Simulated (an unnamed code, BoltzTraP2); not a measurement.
# Band extrema and thermoelectric coefficients of Ga2AsP (invented, CuAu-ordered zincblende type), part 2 of 3

Aim: where do the bands of Ga2AsP (invented, CuAu-ordered zincblende type) have their extrema, how heavy are electrons and holes, and what Seebeck coefficient follows?

unnamed code; DFT PBEsol, scalar-relativistic, plane waves, PAW.

So far, gap on the ground-state mesh (eV): step 2 (a first look on a coarse mesh) 1.30; step 3 (relaxing cell and atoms) 1.08. The relaxed cell has a = 3.921, c = 5.523 Å (conventional setting).

## Step 4: Relaxing the structure

Band edges move by tens of meV for each per cent of volume, so cell and ions are relaxed before anything is read from the bands.

File input.yaml:

```yaml
crystal:
  lattice:
    - [3.9206363224, 0.0, 0.0]
    - [0.0, 3.9206363224, 0.0]
    - [0.0, 0.0, 5.5231223347]
  atoms:
    - { symbol: P, position: [0.0, 0.0, 0.0] }
    - { symbol: As, position: [0.5, 0.5, 0.5] }
    - { symbol: Ga, position: [0.0, 0.5, 0.2410955348] }
    - { symbol: Ga, position: [0.5, 0.0, 0.7589044652] }
kpoints:
  mp_grid: { grid: [8, 8, 6] }
hamiltonian:
  xc: pbesol
scf:
  occupations: { method: gaussian, width: 0.02 }
output:
  forces: true
  stress: true
  eigenvalues: true
  write_density: true
  write_potential: true
  elf: true
  volumetric_format: npy
relax:
  adjacent_minimum: "off"
  f_tol: 0.005
  max_steps: 80
  cell: { stress_tol: 0.05 }
```

Launch:

```bash
> dft run input.yaml --threads 2 --pin off --max-ram 5120MiB --backend cpu --events-out ev --progress --plain --runs-dir out
```

Numbers of over 12 decimals in the logs are rounded to 6 here.

Output:

```text
[...]
Crystal: 4 atoms, lattice volume = 84.898 Å³
Basis set: ecut = 420 eV, 1675 PW (Γ), exchange–correlation on 54×54×80 points (8 copies of the dense FFT grid, shifted against one another)
Bands: 28, of which v1, the nominal top of the filled ones, is band 23 counted from 1 (22 counted from 0)
Symmetry: 8 space group operations
[...]
k-points: 60 of 384 (time reversal used)
[...]
SCF iter   1: F=—  HF=-13040.891477 eV  |F-HF|=—  |Δ(HF+E_count)|=         —  Δρ=4.04e-3  dr2=2.36e-2  ethr=1.77e-3  ⟨swp⟩=7.0  Hψ=7550  notcnv=0
[...]
SCF iter   7: F=-13040.882004 eV  HF=-13040.882004 eV  |F-HF|=3.72e-8  |Δ(HF+E_count)|=   6.48e-7  Δρ=8.07e-6  dr2=5.38e-8  ethr=2.17e-10  ⟨swp⟩=14.0  Hψ=15333  notcnv=0
SCF 1 converged in 7 iterations: F = -13040.882004 eV  dr2 = 5.38e-8
  Residual-converged pass: ⟨swp⟩=1.1  Hψ=1923  notcnv=0  max |occ|·‖R‖ = 7.0e-9 eV (tolerance 1.0e-8 eV)  dr2=5.38e-8  dr2_onsite=9.03e-8  max |Δocc| = 0.0e0
[...]
relax step   1: F+E_penalty+E_count = -13040.88200368 eV  Δ(F+E_penalty+E_count) = +0.000e0 eV  max|allowed force component| = 2.856e-3 eV/Å  Δτ_max = 0.0000 Å  P = +0.401 GPa  Ω = 84.898 Å³  (7 SCF iters, dr2 threshold 1.00e-7 eV, accepted)
Crystal: 4 atoms, lattice volume = 85.241 Å³
[...]
SCF iter   4: F=-13040.882658 eV  HF=-13040.882658 eV  |F-HF|=1.95e-7  |Δ(HF+E_count)|=   4.97e-8  Δρ=1.64e-5  dr2=2.04e-7  ethr=8.70e-10  ⟨swp⟩=11.2  Hψ=14695  notcnv=0
SCF 2 converged in 4 iterations: F = -13040.882658 eV  dr2 = 2.04e-7
relax step   2: F+E_penalty+E_count = -13040.88265829 eV  Δ(F+E_penalty+E_count) = -6.546e-4 eV  max|allowed force component| = 5.929e-3 eV/Å  Δτ_max = 0.0004 Å  P = +0.086 GPa  Ω = 85.241 Å³  energy of the carried Pulay correction = -7.531e-5 eV  (4 SCF iters, dr2 threshold 4.00e-7 eV, accepted)
Crystal: 4 atoms, lattice volume = 85.337 Å³
[...]
SCF iter   4: F=-13040.882668 eV  HF=-13040.882668 eV  |F-HF|=7.56e-9  |Δ(HF+E_count)|=   4.81e-8  Δρ=4.98e-6  dr2=2.18e-8  ethr=5.02e-11  ⟨swp⟩=8.5  Hψ=12322  notcnv=0
SCF 3 converged in 4 iterations: F = -13040.882668 eV  dr2 = 2.18e-8
relax step   3: F+E_penalty+E_count = -13040.88266809 eV  Δ(F+E_penalty+E_count) = -9.801e-6 eV  max|allowed force component| = 1.091e-3 eV/Å  Δτ_max = 0.0005 Å  P = +0.000 GPa  Ω = 85.337 Å³  energy of the carried Pulay correction = -9.636e-5 eV  (4 SCF iters, dr2 threshold 2.31e-8 eV, accepted)
[...]
SCF iter   1: F=—  HF=-13040.882697 eV  |F-HF|=—  |Δ(HF+E_count)|=         —  Δρ=1.05e-4  dr2=2.15e-7  ethr=5.10e-7  ⟨swp⟩=3.0  Hψ=11421  notcnv=0
eigensolver tolerance schedule: the retry pair's looser diagonalisation over-reported the residual by 1091.13 of it (diagonalisation noise at 0.22 of the residual, at the tolerance the schedule requests for it); recorded, not acted on — ethr = c·dr2/N_el stays at c = 1.0e-1
SCF iter   2: F=—  HF=-13040.882741 eV  |F-HF|=—  |Δ(HF+E_count)|=   4.44e-5  Δρ=5.32e-5  dr2=6.69e-8  ethr=4.67e-10  ⟨swp⟩=3.0  Hψ=3378  notcnv=0
[...]
SCF iter   6: F=-13040.882759 eV  HF=-13040.882759 eV  |F-HF|=7.28e-12  |Δ(HF+E_count)|=  1.86e-10  Δρ=8.65e-8  dr2=3.47e-12  ethr=1.00e-12  ⟨swp⟩=6.7  Hψ=8404  notcnv=0
SCF 4 converged in 6 iterations: F = -13040.882759 eV  dr2 = 3.47e-12
relax step   4: F+E_penalty+E_count = -13040.88275942 eV  Δ(F+E_penalty+E_count) = -9.133e-5 eV  max|allowed force component| = 1.106e-3 eV/Å  Δτ_max = 0.0000 Å  P = +0.001 GPa  Ω = 85.337 Å³  stress off target by 1.57e-3 GPa  SCF on the basis re-selected at this cell (its energy is not comparable with the rows above)  (6 SCF iters)
[...]
SCF converged after 6 iterations
Free energy (F): -13040.882759 eV
[...]
Internal energy: -13040.882759 eV  (E = F + TS)
E sigma→0 (E₀):  -13040.882759 eV
Fermi energy:    8.145473 eV
[...]
--- Forces (eV/Å), atoms counted from 1 ---
  atom   1  P      0.00000000     0.00000000     0.00000000
  atom   2  As     0.00000000     0.00000000     0.00000000
  atom   3  Ga    -0.00000000     0.00000000    -0.00110568
  atom   4  Ga    -0.00000000     0.00000000     0.00110568
  max |Σ_I F_I| component: 3.12e-17 eV/Å
--- Stress (GPa, compression-positive) ---
        0.000545       0.000000       0.000000
        0.000000       0.000545       0.000000
        0.000000       0.000000       0.001569
  P = ⅓ Tr σ = 0.0009 GPa (0.009 kbar)
--- Band table (eV; the first three rows and the last of 60) ---
  k-point 0: bands = [... 19 lower, 4.8563, 7.5882, 7.6254, 7.6254, 8.6653, 9.0534, 9.1920, 11.3564, ... 1 higher]
  k-point 1: bands = [... 19 lower, 4.9687, 6.5294, 7.2935, 7.2935, 8.9531, 9.5327, 9.7287, 11.0896, ... 1 higher]
  k-point 2: bands = [... 19 lower, 5.2893, 5.2893, 6.6278, 6.6278, 9.1112, 10.0100, 10.4849, 10.9871, ... 1 higher]
  k-point 59: bands = [... 19 lower, 3.9898, 3.9898, 4.1415, 4.1656, 12.1701, 12.2580, 12.3078, 12.3078, ... 1 higher]
--- Relaxed structure (3 steps of the walk, 3 accepted, 1 SCFs on fresh bases) ---
[...]
cell:  # Å, volume = 85.3371 Å³
    - [3.921869, 0.0, 0]
    - [0.0, 3.921869, 0.0]
    - [0, 0.0, 5.548195]
  atoms:
    - { symbol: P, position: [0, 0.0, 0] }
    - { symbol: As, position: [0.5, 0.5, 0.5] }
    - { symbol: Ga, position: [0, 0.5, 0.241112] }
    - { symbol: Ga, position: [0.5, 0.0, 0.758888] }
```

Wall time 25 s (2 threads of Intel Xeon Platinum 8488C (Sapphire Rapids), shared host); peak memory 0.5 GiB; 50 s of CPU time.

Relaxation path:

```tsv
step	energy less that of the first step (eV)	largest force component (eV/Å)	pressure (GPa)	volume (Å³)
1	0.0000	0.0029	0.40	84.90
2	-0.0007	0.0059	0.09	85.24
3	-0.0007	0.0011	0.00	85.34
4*	-0.0008	0.0011	0.00	85.34
```

Relaxation steps marked * repeat the geometry before them on a plane-wave basis chosen anew for their cell, so energy and pressure can jump there.

The run keeps the 8 symmetry operations that it works with, so distortions that break them were not tested.

```tsv
conventional cell, symmetrised	before	after	change
a (Å)	3.921	3.922	+0.0 %
b (Å)	3.921	3.922	+0.0 %
c (Å)	5.523	5.548	+0.5 %
volume (Å³/atom)	21.22	21.33	+0.5 %
```

Final coordinates:

```cif
data_structure
_symmetry_space_group_name_H-M 'P 1'
_symmetry_Int_Tables_number 1
_cell_length_a 3.9219
_cell_length_b 3.9219
_cell_length_c 5.5482
_cell_angle_alpha 90.000
_cell_angle_beta 90.000
_cell_angle_gamma 90.000
_cell_volume 85.34
loop_
_atom_site_label
_atom_site_type_symbol
_atom_site_fract_x
_atom_site_fract_y
_atom_site_fract_z
_atom_site_occupancy
P1 P 0.00000 0.00000 0.00000 1
As2 As 0.50000 0.50000 0.50000 1
Ga3 Ga 0.00000 0.50000 0.24111 1
Ga4 Ga 0.50000 0.00000 0.75889 1
```

Numbers from this step:

```yaml
free_energy: -13040.8828 eV
pressure: 8.86e-4 GPa
energy_per_atom: -3260.2207 eV
volume_per_atom: 21.33 Å³
gap_on_the_ground_state_mesh: 1.040 eV
direct_gap_on_the_ground_state_mesh: 1.040 eV
```

Valence density in the ac plane at fractional y = 0.000, with atoms of P and Ga within 0.2 Å of it. It is the smooth field of the valence electrons, not physical close to the nuclei.

Ten steps, logarithmic in the rise over the least value, from '_' (0 e/Å³) to '@' (40 e/Å³), each cell a mean:
```
__..::::..............::::..
..::::........::......::::::
..........--++++==::........
........::==%%@@##--........
______..::++%%@@%%==....____
________..==**##**--..______
________..::----::..________
__________........__________
____________________________
____________________________
____________________________
____________________________
____________________________
____________________________
____________________________
......__________________....
::......______________....::
........____________........
__..::....__________......__
```
Columns run along a (3.9 Å), rows up along c (5.5 Å). Atoms in or near the plane, at fractional coordinates: P at (0.00, 0.00), Ga at (0.50, 0.76).

Electrostatic potential energy in the ac plane at fractional y = 0.000, with atoms of P and Ga within 0.2 Å of it. With pseudopotentials it is smooth inside the atoms' cores, unlike the true potential.

Values in eV, 19 rows by 14 columns, each cell a mean:
```
-54 -52 -28  -4   5   5   4   3   4   5   4  -9 -38 -53
-43 -34 -12   1   3  -2  -7  -9  -7   0   3  -2 -20 -37
 -9  -4   2   3  -3 -13 -15 -15 -15 -10  -1   3   0  -6
  5   6   6   3  -8 -15 -15 -15 -15 -14  -5   4   6   5
 10   9   8   3  -9 -15 -15 -14 -15 -15  -6   5   9   9
 11  10   9   4  -6 -15 -15 -15 -15 -13  -3   6   9  11
 11  11  10   7   1  -8 -13 -14 -12  -5   3   8  10  11
 11  11  10   9   7   3  -1  -3   0   4   8  10  11  11
 11  11  11  10  10   8   7   7   7   9  10  11  11  11
 12  11  11  11  11  10  10  10  10  10  11  11  11  11
 11  11  11  11  11  11  11  11  11  11  11  11  11  11
 11  11  11  12  12  12  11  11  12  12  12  12  11  11
 11  11  11  11  12  12  12  12  12  12  12  11  11  11
 10  10  11  11  11  12  12  12  12  12  11  11  11  10
  7   8   9  10  11  12  12  12  12  11  11  10   9   8
 -4  -1   4   8  10  11  12  12  11  11  10   7   3  -2
-30 -22  -6   4   9  11  11  11  11  10   8   2 -11 -25
-54 -50 -25  -2   7  10  10  10  10   9   5  -7 -35 -52
-54 -54 -34  -6   5   9   9   9   9   8   4 -12 -44 -54
```
Columns run along a (3.9 Å; values clipped at the 3rd and 97th percentile), rows up along c (5.5 Å). Atoms in or near the plane, at fractional coordinates: P at (0.00, 0.00), Ga at (0.50, 0.76).

ELF in the ac plane at fractional y = 0.000, with atoms of P and Ga within 0.2 Å of it. It is the smooth field of the valence electrons, not physical close to the nuclei.

Ten even steps from '_' (0.01) to '@' (0.89), each cell a mean:
```
__--%%@@%%++--::--**@@@@##..
==##@@@@##--::::::==%%@@@@**
%%@@@@##==::..__..::++%%@@@@
%%%%##++--..______..--**%%%%
++++++--::..__..__..::--++++
::::::::::..______::::::::::
____..::::::::..::::::::..__
______..::::::::::::::..____
______....::::--::::..______
________....::::::..________
______________..____________
____________________________
....______________________..
==--::..______________..--==
##**++--..__________..--++**
%%%%##++--..______..==**##%%
**######++::____..--++######
__::**##**==::..::++####++..
____**%%%%++--::--**%%%%==__
```
Columns run along a (3.9 Å), rows up along c (5.5 Å). Atoms in or near the plane, at fractional coordinates: P at (0.00, 0.00), Ga at (0.50, 0.76).

## Step 5: Tight relaxation

The runs that follow take small differences, which need a base closer to rest than an ordinary relaxation gives.

File input.yaml:

```yaml
crystal:
  lattice:
    - [3.921869496, 0.0, 0.0]
    - [0.0, 3.921869496, 0.0]
    - [0.0, 0.0, 5.5481945668]
  atoms:
    - { symbol: P, position: [0.0, 0.0, 0.0] }
    - { symbol: As, position: [0.5, 0.5, 0.5] }
    - { symbol: Ga, position: [0.0, 0.5, 0.2411116695] }
    - { symbol: Ga, position: [0.5, 0.0, 0.7588883305] }
kpoints:
  mp_grid: { grid: [8, 8, 6] }
hamiltonian:
  xc: pbesol
scf:
  occupations: { method: fixed }
output:
  forces: true
  stress: true
  eigenvalues: true
relax:
  adjacent_minimum: "off"
  f_tol: 0.001
  max_steps: 60
  cell: { stress_tol: 0.01 }
```

Output:

```text
[...]
Crystal: 4 atoms, lattice volume = 85.337 Å³
Basis set: ecut = 420 eV, 1675 PW (Γ), exchange–correlation on 54×54×80 points (8 copies of the dense FFT grid, shifted against one another)
Bands: 28, of which v1, the nominal top of the filled ones, is band 23 counted from 1 (22 counted from 0)
Symmetry: 8 space group operations
[...]
k-points: 60 of 384 (time reversal used)
[...]
--- Relaxed structure (2 steps of the walk, 2 accepted, 1 SCFs on fresh bases) ---
[...]
cell:  # Å, volume = 85.3380 Å³
    - [3.921863, 0.0, 0]
    - [0.0, 3.921863, 0.0]
    - [0, 0.0, 5.548274]
  atoms:
    - { symbol: P, position: [0, 0.0, 0] }
    - { symbol: As, position: [0.5, 0.5, 0.5] }
    - { symbol: Ga, position: [0, 0.5, 0.241098] }
    - { symbol: Ga, position: [0.5, 0.0, 0.758902] }
[key lines of the parts left out:]
SCF converged after 6 iterations
Free energy (F): -13040.882759 eV
Fermi energy:    7.625334 eV
P = ⅓ Tr σ = -0.0000 GPa (-0.000 kbar)
```

Elapsed: 17 s, on 2 threads; peak memory 0.5 GiB; 34 s of CPU time.

Little changed from the start: no atom moved by 0.005 Å and no cell edge by 0.1 %.

Numbers from this step:

| Property | Result |
| --- | --- |
| pressure | -4.54e-5 GPa |

## Step 6: Band mesh and path

A mesh of 14×14×10 points at fixed density shows where the extrema lie and feeds the interpolation.

File input.yaml:

```yaml
crystal:
  lattice:
    - [3.9218627915, 0.0, 0.0]
    - [0.0, 3.9218627915, 0.0]
    - [0.0, 0.0, 5.5482735297]
  atoms:
    - { symbol: P, position: [0.0, 0.0, 0.0] }
    - { symbol: As, position: [0.5, 0.5, 0.5] }
    - { symbol: Ga, position: [0.0, 0.5, 0.2410978705] }
    - { symbol: Ga, position: [0.5, 0.0, 0.7589021295] }
kpoints:
  mp_grid: { grid: [8, 8, 6] }
  band_path:
    path:
      - [[0.0, 0.0, 0.0], [0.0, 0.5, 0.0], [0.5, 0.5, 0.0], [0.0, 0.0, 0.0], [0.0, 0.0, 0.5], [0.0, 0.5, 0.5], [0.5, 0.5, 0.5], [0.0, 0.0, 0.5]]
      - [[0.0, 0.5, 0.0], [0.0, 0.5, 0.5]]
      - [[0.5, 0.5, 0.0], [0.5, 0.5, 0.5]]
    npoints: 8
hamiltonian:
  xc: pbesol
scf:
  occupations: { method: gaussian, width: 0.01 }
  n_extra_bands: 10
output:
  eigenvalues: true
  boltztrap: { nscf_kmesh: [14, 14, 10] }
checkpoint:
  read: start.run
  write: ck
  compress: false
  write_wavefunctions: false
  write_every: 100000
```

Output:

```text
Warning: checkpoint.read: basis.xc_grid differs: saved 2, current 1 (points along each axis for each point of the dense box; where the key is left out runs that use forces, runs that use the stress, dielectric runs by a finite field, finite-displacement phonons, runs of phonons.displacement_patterns under a GGA or a meta-GGA, phonons by method: dfpt, dielectric runs by the response, runs on support functions, runs on [...]
[...]
Crystal: 4 atoms, lattice volume = 85.338 Å³
Basis set: ecut = 420 eV, 1675 PW (Γ)
Bands: 33, of which v1, the nominal top of the filled ones, is band 23 counted from 1 (22 counted from 0)
Symmetry: 8 space group operations
[...]
k-points: 60 of 384 (time reversal used)
[...]
SCF iter   3: F=-13040.882756 eV  HF=-13040.882756 eV  |F-HF|=8.91e-11  |Δ(HF+E_count)|=  1.76e-10  Δρ=5.31e-7  dr2=1.02e-10  ethr=1.00e-12  ⟨swp⟩=1.2  Hψ=4822  notcnv=0
SCF 1 converged in 3 iterations: F = -13040.882756 eV  dr2 = 1.02e-10
[...]
NSCF: frozen V_eff on 75 k-points
[...]
SCF converged after 3 iterations
Free energy (F): -13040.882756 eV
[...]
Internal energy: -13040.882756 eV  (E = F + TS)
E sigma→0 (E₀):  -13040.882756 eV
Fermi energy:    8.145185 eV
[...]
--- Band table (eV; the first three rows and the last of 60) ---
  k-point 0: bands = [... 19 lower, 4.8561, 7.5880, 7.6253, 7.6253, 8.6650, 9.0534, 9.1918, 11.3562, ... 6 higher]
  k-point 1: bands = [... 19 lower, 4.9686, 6.5292, 7.2935, 7.2935, 8.9529, 9.5325, 9.7285, 11.0896, ... 6 higher]
  k-point 2: bands = [... 19 lower, 5.2891, 5.2891, 6.6279, 6.6279, 9.1110, 10.0097, 10.4850, 10.9870, ... 6 higher]
  k-point 59: bands = [... 19 lower, 3.9898, 3.9898, 4.1414, 4.1655, 12.1696, 12.2581, 12.3075, 12.3075, ... 6 higher]
```

Elapsed: 20 s, on 2 threads; peak memory 0.61 GiB; 39 s of CPU time.

The electronic bands at the labelled points (eV, zero at the Fermi level of the run; v1 is the highest filled band, c1 the lowest empty one):

```tsv
point	v4	v3	v2	v1	c1	c2	c3	c4
Γ	-3.29	-0.56	-0.52	-0.52	0.52	0.91	1.05	3.21
halfway	-3.49	-2.87	-1.93	-0.79	1.36	2.12	3.56	3.70
X	-4.01	-3.96	-2.05	-1.50	2.08	2.60	4.95	5.00
halfway	-3.65	-3.65	-3.22	-2.91	2.01	2.11	2.60	2.90
M	-3.38	-3.26	-3.26	-3.14	0.62	1.10	1.10	1.14
halfway	-4.18	-3.93	-2.26	-2.24	1.44	2.80	4.11	4.12
Γ	-3.29	-0.56	-0.52	-0.52	0.52	0.91	1.05	3.21
halfway	-3.04	-2.33	-1.17	-1.17	0.86	1.67	2.15	2.70
Z	-2.52	-2.52	-2.00	-2.00	1.22	1.60	2.83	2.96
halfway	-2.37	-2.28	-2.23	-1.72	1.73	2.00	3.58	3.80
R	-1.99	-1.72	-1.67	-1.39	0.68	0.72	3.84	3.98
halfway	-3.95	-3.67	-2.52	-2.51	2.63	2.66	3.51	3.65
A	-4.16	-4.16	-4.00	-3.98	4.02	4.11	4.16	4.16
halfway	-4.09	-3.87	-1.85	-1.70	2.25	2.41	4.74	4.87
Z	-2.52	-2.52	-2.00	-2.00	1.22	1.60	2.83	2.96
jump to X	-4.01	-3.96	-2.05	-1.50	2.08	2.60	4.95	5.00
halfway	-2.90	-2.87	-2.02	-1.44	1.64	1.86	3.90	4.08
R	-1.99	-1.72	-1.67	-1.39	0.68	0.72	3.84	3.98
jump to M	-3.38	-3.26	-3.26	-3.14	0.62	1.10	1.10	1.14
halfway	-3.74	-3.74	-3.72	-3.62	1.85	2.17	2.23	2.23
A	-4.16	-4.16	-4.00	-3.98	4.02	4.11	4.16	4.16
```

On this path the gap is direct, 1.04 eV, with the valence top at Γ and the conduction bottom at Γ.

## Step 7: Effective masses

Central differences along 13 directions give the curvature at each extremum. Two step lengths are used, which the caption names.

input.yaml, the sections that differ from step 6:

```yaml
kpoints:
  mp_grid: { grid: [8, 8, 6] }
output:
  eigenvalues: true
  eigenstates:
    kpoints:
      - [0.0, 0.0, 0.0]
      - [0.004993471, 0.0, 0.0]
      - [0.0, 0.004993471, 0.0]
      - [0.0, 0.0, 0.007064281]
      - [0.003530917, 0.003530917, 0.0]
      - [0.003530917, -0.003530917, 0.0]
      - [0.003530917, 0.0, 0.004995201]
      - [0.003530917, 0.0, -0.004995201]
      [... 204 more points cut here ...]
# crystal, hamiltonian, scf, checkpoint: as in step 6
```

Output:

```text
[...]
Crystal: 4 atoms, lattice volume = 85.338 Å³
Basis set: ecut = 420 eV, 1675 PW (Γ)
Bands: 33, of which v1, the nominal top of the filled ones, is band 23 counted from 1 (22 counted from 0)
Symmetry: 8 space group operations
[...]
k-points: 60 of 384 (time reversal used)
[...]
SCF iter   3: F=-13040.882756 eV  HF=-13040.882756 eV  |F-HF|=8.91e-11  |Δ(HF+E_count)|=  1.76e-10  Δρ=5.31e-7  dr2=1.02e-10  ethr=1.00e-12  ⟨swp⟩=1.2  Hψ=4822  notcnv=0
SCF 1 converged in 3 iterations: F = -13040.882756 eV  dr2 = 1.02e-10
[...]
SCF converged after 3 iterations
Free energy (F): -13040.882756 eV
[...]
Internal energy: -13040.882756 eV  (E = F + TS)
E sigma→0 (E₀):  -13040.882756 eV
Fermi energy:    8.145185 eV
[...]
--- Band table (eV; the first three rows and the last of 60) ---
  k-point 0: bands = [... 19 lower, 4.8561, 7.5880, 7.6253, 7.6253, 8.6650, 9.0534, 9.1918, 11.3562, ... 6 higher]
  k-point 1: bands = [... 19 lower, 4.9686, 6.5292, 7.2935, 7.2935, 8.9529, 9.5325, 9.7285, 11.0896, ... 6 higher]
  k-point 2: bands = [... 19 lower, 5.2891, 5.2891, 6.6279, 6.6279, 9.1110, 10.0097, 10.4850, 10.9870, ... 6 higher]
  k-point 59: bands = [... 19 lower, 3.9898, 3.9898, 4.1414, 4.1655, 12.1696, 12.2581, 12.3075, 12.3075, ... 6 higher]
```

Elapsed: 19 s, on 2 threads; peak memory 0.6 GiB; 38 s of CPU time.

This step gave:

```yaml
gap: 1.040 eV
least_direct_gap_at_the_extrema: 1.040 eV
```

Principal masses from central differences at 0.008 and 0.03 1/Å; none where several bands meet, where no mass tensor could be fitted or where the gap at the point is too small for a parabola. Band extrema:

```tsv
band	point	k1	k2	k3	valleys in the zone	degeneracy	E - E_VBM (eV)	direct gap there (eV)	m1 (m_e)	m2 (m_e)	m3 (m_e)	DOS mass of one valley (m_e)	conductivity mass (m_e)	non-parabolicity (1/eV)
conduction	Γ	0	0	0	1	1	1.04	1.04	0.0701	0.0701	0.0714	0.0706	0.0706	1.3
conduction	M	-0.5	-0.5	0	1	1	1.138	3.757	0.21	0.423	0.423	0.335	0.316	-
conduction	R	0	-0.5	-0.5	2	1	1.196	2.065	0.101	0.152	0.333	0.172	0.154	4.7
valence	Γ	0	0	0	1	2	0	1.04	-	-	-	-	-	-
```

Cartesian directions of the cell. Directional masses, by row:

```tsv
band	point	branch from the edge	offset from the edge (eV)	m along 100 (m_e)	m along 010 (m_e)	m along 001 (m_e)	m along 110 (m_e)	m along 101 (m_e)	m along 011 (m_e)	m along 111 (m_e)
conduction	Γ	1	0	0.0702	0.0702	0.0715	0.0701	0.0708	0.0708	0.0705
conduction	M	1	0	0.423	0.423	0.21	0.421	0.28	0.28	0.317
conduction	R	1	0	0.101	0.328	0.151	0.155	0.121	0.21	0.154
conduction	R	2	0.0469	0.126	0.288	0.187	0.176	0.151	0.223	0.178
valence	Γ	1	0	2.66	2.66	0.355	0.351	0.632	0.632	0.353
valence	Γ	2	0	0.0551	0.0551	0.355	0.0637	0.1	0.1	0.0914
valence	Γ	3	0.0373	0.356	0.356	0.065	0.356	0.104	0.104	0.134
```

The band alignment (eV, zero at the valence-band maximum):

```tsv
	energy (eV)
conduction Γ	1.04
conduction M	1.14
conduction R	1.20
conduction R	1.24
valence Γ	0.00
valence Γ	0.00
valence Γ	-0.04
```

The refined gap is 1.040 eV, within a few meV of the value on the ground-state mesh.

[end of part 2 of 3]

[Launcher and loader lines and one remark on files are left out of these logs.]

[Logs are printed without paths, hosts, clocks, repeated set-up lines and the standing remarks that a program may print on its own settings, such as how far it seeks lower states.]

[Hosts, paths, dates, database ids (printed as entryN), source tags and the programs' standing remarks are cut or masked in the printed files.]
